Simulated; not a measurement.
# Cu(100) + 2 layers Ni(100) / 5.0 Å vacuum / Cu(100) under bias, part 2 of 2

Wanted: I(V), the biased transmission and the potential profile of Cu(100) + 2 layers Ni(100) / 5.0 Å vacuum / Cu(100).

unnamed code; plane-wave DFT, PBE, PAW files, collinear spin; density and current solved under bias between two reservoirs (Landauer), atoms on ideal sites.

So far: The starting structure; Under bias.

## 2. Under bias (continued)

Hartree potential energy less that at 0 V, planar mean against z:

```csv
z (Å),0.5 V (eV),-0.5 V (eV),1 V (eV),-1 V (eV)
0.0,-0.0101,0.0145,-0.0157,0.031
2.5,0.103,-0.0982,0.211,-0.197
5.0,0.211,-0.208,0.426,-0.417
7.5,0.237,-0.237,0.475,-0.474
10.0,0.237,-0.236,0.475,-0.473
12.5,0.237,-0.236,0.473,-0.471
15.0,0.234,-0.234,0.468,-0.468
17.5,0.234,-0.233,0.468,-0.467
20.0,0.233,-0.232,0.466,-0.464
22.5,0.233,-0.232,0.466,-0.463
25.0,0.234,-0.234,0.468,-0.468
27.5,0.233,-0.233,0.466,-0.466
30.0,0.229,-0.233,0.456,-0.466
32.5,0.214,-0.235,0.427,-0.470
35.0,0.180,-0.224,0.340,-0.444
37.5,-0.190,0.198,-0.386,0.398
40.0,-0.250,0.255,-0.501,0.499
42.5,-0.257,0.259,-0.512,0.517
45.0,-0.254,0.258,-0.506,0.515
47.5,-0.254,0.258,-0.508,0.516
50.0,-0.255,0.258,-0.509,0.515
52.5,-0.255,0.258,-0.508,0.517
55.0,-0.258,0.260,-0.515,0.520
57.5,-0.259,0.261,-0.518,0.522
60.0,-0.259,0.262,-0.519,0.523
62.5,-0.261,0.263,-0.523,0.525
65.0,-0.209,0.212,-0.415,0.428
67.5,-0.0966,0.101,-0.189,0.205
```

Spin density in the ca plane at fractional y = 0.000, with atoms of Cu and Ni within 0.2 Å of it.

Ten even steps from '0' (0.0 e/Å³) to '9' (1.5 e/Å³), each cell a mean:
```
00000000000000000000000164000000000000000000
00000000000000000000000011000000000000000000
00000000000000000000000000000000000000000000
00000000000000000000000000000000000000000000
00000000000000000000000000000000000000000000
00000000000000000000000000000000000000000000
00000000000000000000000133000000000000000000
00000000000000000000000197000000000000000000
```
Columns run along c (16.0 Å, from fractional 0.34 to 0.57 of the cell), rows up along a (2.6 Å). Atoms in or near the plane, at fractional coordinates: Cu at (0.36, 0.00), Cu at (0.41, 0.00), Ni at (0.46, 0.00).

Electrostatic potential energy in the ca plane at fractional y = 0.000, with atoms of Cu and Ni within 0.2 Å of it. With pseudopotentials it is smooth inside the atoms' cores, unlike the true potential.

Ten even steps from '0' (-43 eV) to '9' (17 eV), each cell a mean:
```
99730027999973002799997100389999999999999999
99863258999985225899998422689999999999999999
99987789999998778999999877899999999999999999
99999999999999999999999999999999999999999999
99998889999999889999999888999999999999999999
99974468999987447899998644799999999999999999
99840037999983003899997200489999999999999999
99720017999972001799996000289999999999999999
```
Columns run along c (16.0 Å, from fractional 0.34 to 0.57 of the cell; values clipped at the 3rd and 97th percentile), rows up along a (2.6 Å). Atoms in or near the plane, at fractional coordinates: Cu at (0.36, 0.00), Cu at (0.41, 0.00), Ni at (0.46, 0.00).

Valence density in the ca plane at fractional y = 0.000, with atoms of Cu and Ni within 0.2 Å of it. It is the smooth field of the valence electrons, not physical close to the nuclei.

Ten steps, logarithmic in the rise over the least value, from '0' (0 e/Å³) to '9' (46 e/Å³), each cell a mean:
```
00158851000015885100002688410000000000000000
00125531000013553100001355210000000000000000
00011110000001111000001111100000000000000000
10001100001000110001100011001100000000000001
00011110000001111000000111100000000000000000
00123321000012332100001233110000000000000000
00147741000014774100001577310000000000000000
00159962000016996200002699510000000000000000
```
Columns run along c (16.0 Å, from fractional 0.34 to 0.57 of the cell), rows up along a (2.6 Å). Atoms in or near the plane, at fractional coordinates: Cu at (0.36, 0.00), Cu at (0.41, 0.00), Ni at (0.46, 0.00).

The biased cycles converged, and the potential of a lead differs from one period to the next by at most 43 meV, within some hundredths of an eV as wanted.

By hand: at 1 V the transmission averages 0.0524 per spin between −V/2 and V/2, so I ≈ G0 T V = 7.748×10⁻⁵ S × 0.0524 × 1 V = 4.1e-6 A, against 4.0e-6 A from the program's sum.

## 3. Differences of the sweep

This step: plane-wave DFT, PBE, PAW files, collinear spin; density and current solved under bias between two reservoirs (Landauer), differences of the sweep.

The dI/dV by differences by bias:

```csv
bias (V),dI/dV by differences (G0 a cell)
-0.750,0.0366
-0.250,0.0361
0.250,0.0507
0.750,0.0528
```

Rectification, by row:

```csv
|V| (V),I(+V) / |I(-V)|
0.5,1.405
1,1.424
```

## 4. The same junction, with changed settings

A repeat with other settings, which the program refuses.

This step: plane-wave DFT, PBE, PAW files, collinear spin; density and current solved under bias between two reservoirs (Landauer), atoms on ideal sites; changed: output.current_voltage.temperature = 200.0, output.current_voltage.bias = [0.4, -0.6, -1].

File input.yaml:

```yaml
crystal:
  lattice:
    - [2.5561627297, 0.0, 0.0]
    - [0.0, 2.5561627297, 0.0]
    - [0.0, 0.0, 69.409886484]
  atoms:
    - { symbol: Cu, position: [0.0, 0.0, 0.1008501865] }
    - { symbol: Cu, position: [0.5, 0.5, 0.1268908573] }
    - { symbol: Cu, position: [0.0, 0.0, 0.152931528] }
    - { symbol: Cu, position: [0.5, 0.5, 0.1789721988] }
    - { symbol: Cu, position: [0.0, 0.0, 0.2050128695] }
    - { symbol: Cu, position: [0.5, 0.5, 0.2310535402] }
    - { symbol: Cu, position: [0.0, 0.0, 0.257094211] }
    - { symbol: Cu, position: [0.5, 0.5, 0.2831348817] }
    - { symbol: Cu, position: [0.0, 0.0, 0.3091755525] }
    - { symbol: Cu, position: [0.5, 0.5, 0.3352162232] }
    - { symbol: Cu, position: [0.0, 0.0, 0.3612568939] }
    - { symbol: Cu, position: [0.5, 0.5, 0.3872975647] }
    - { symbol: Cu, position: [0.0, 0.0, 0.4133382354] }
    - { symbol: Cu, position: [0.5, 0.5, 0.4393789062] }
    - { symbol: Ni, position: [0.0, 0.0, 0.4644612431], spin: 1.0 }
    - { symbol: Ni, position: [0.5, 0.5, 0.4885852463], spin: 1.0 }
    - { symbol: Cu, position: [0.5, 0.5, 0.5606210938] }
    - { symbol: Cu, position: [0.0, 0.0, 0.5866617646] }
    - { symbol: Cu, position: [0.5, 0.5, 0.6127024353] }
    - { symbol: Cu, position: [0.0, 0.0, 0.6387431061] }
    - { symbol: Cu, position: [0.5, 0.5, 0.6647837768] }
    - { symbol: Cu, position: [0.0, 0.0, 0.6908244475] }
    - { symbol: Cu, position: [0.5, 0.5, 0.7168651183] }
    - { symbol: Cu, position: [0.0, 0.0, 0.742905789] }
    - { symbol: Cu, position: [0.5, 0.5, 0.7689464598] }
    - { symbol: Cu, position: [0.0, 0.0, 0.7949871305] }
    - { symbol: Cu, position: [0.5, 0.5, 0.8210278012] }
    - { symbol: Cu, position: [0.0, 0.0, 0.847068472] }
    - { symbol: Cu, position: [0.5, 0.5, 0.8731091427] }
    - { symbol: Cu, position: [0.0, 0.0, 0.8991498135] }
magnetization:
  spin_polarized: true
kpoints:
  mp_grid: { grid: [8, 8, 1] }
hamiltonian:
  xc: pbe
scf:
  occupations: { method: fermi_dirac, width: 0.1 }
  max_iter: 80
output:
  current_voltage:
    leads: [[6, 8], [22, 24]]
    bias: [0.4, -0.6, -1]
    kmesh: [16, 16]
    de: 0.036
    electrode_ends: [15, 16]
    temperature: 200.0
  write_potential: true
  write_density: true
  volumetric_format: npy
```

The run is started by

```sh
$ dft run input.yaml --threads 4 --pin off --max-ram 15360MiB --backend cpu --events-out ev --progress --plain --runs-dir out
```

Numbers of over 12 decimals in the logs are rounded to 6 here.

The program printed:

```text
Error: inconsistent input (output.current_voltage.de, output.current_voltage.temperature): de is over the widest step at this temperature, 0.0258 eV: lower de, or raise temperature
```

It took 0.04 s on 4 threads of Intel Xeon 6975P-C (Granite Rapids), shared host; peak memory 0.092 GiB.

The input was rejected at the start.

The program's message: “Error: inconsistent input (output.current_voltage.de, output.current_voltage.temperature): de is over the widest step at this temperature, 0.0258 eV: lower de, or raise temperature”

## 5. What came out

| Item | Value |
| --- | --- |
| conductance at 0 V | 3.7e13 S/m² |
| current density at -1 V | -4.31e13 A/m² |
| current density at -0.5 V | -2.14e13 A/m² |
| current density at 0.5 V | 3.01e13 A/m² |
| current density at 1 V | 6.14e13 A/m² |
| voltage drop at 1 V | 0.974 V |

In words: The junction passes 6.1e13 A/m² at 1 V and has a conductance of 3.7e13 S/m² at 0 V. With 0.031 G0 per surface cell the junction is in the tunnelling regime. 97.4 % of the bias falls between the cuts in the two leads at 1 V, the rest at the reservoirs. From 0.5 to 1 V in size, I/V changes by a factor of 1.0 on the positive branch (near linear) and 1.0 on the negative one (near linear). The conductance at 0 V is 0.62 times I/V at 0.5 V: the 0 V transmission averaged over ±0.25 eV is 0.038; the step from there to 0.051 is the change of the transmission under bias. At ±1 V the current is 1.4 times larger when the lower lead has the higher Fermi level, and the half mesh gives the same sense (1.3). On every other k-point the current differs by up to 8.3 % (at 0.5 V), a sign, though no proof, that the mesh serves. One magnetic start was tried, and the two spins conduct in parallel without mixing. Ni(100) is stretched by 2.6 % in plane to fit Cu(100), at its own atomic volume.

[Logs are printed without paths, hosts, clocks, repeated set-up lines and the standing remarks that a program may print on its own settings, such as how far it seeks lower states.]

[Hosts, paths, dates, database ids (printed as entryN), source tags and the programs' standing remarks are cut or masked in the printed files.]
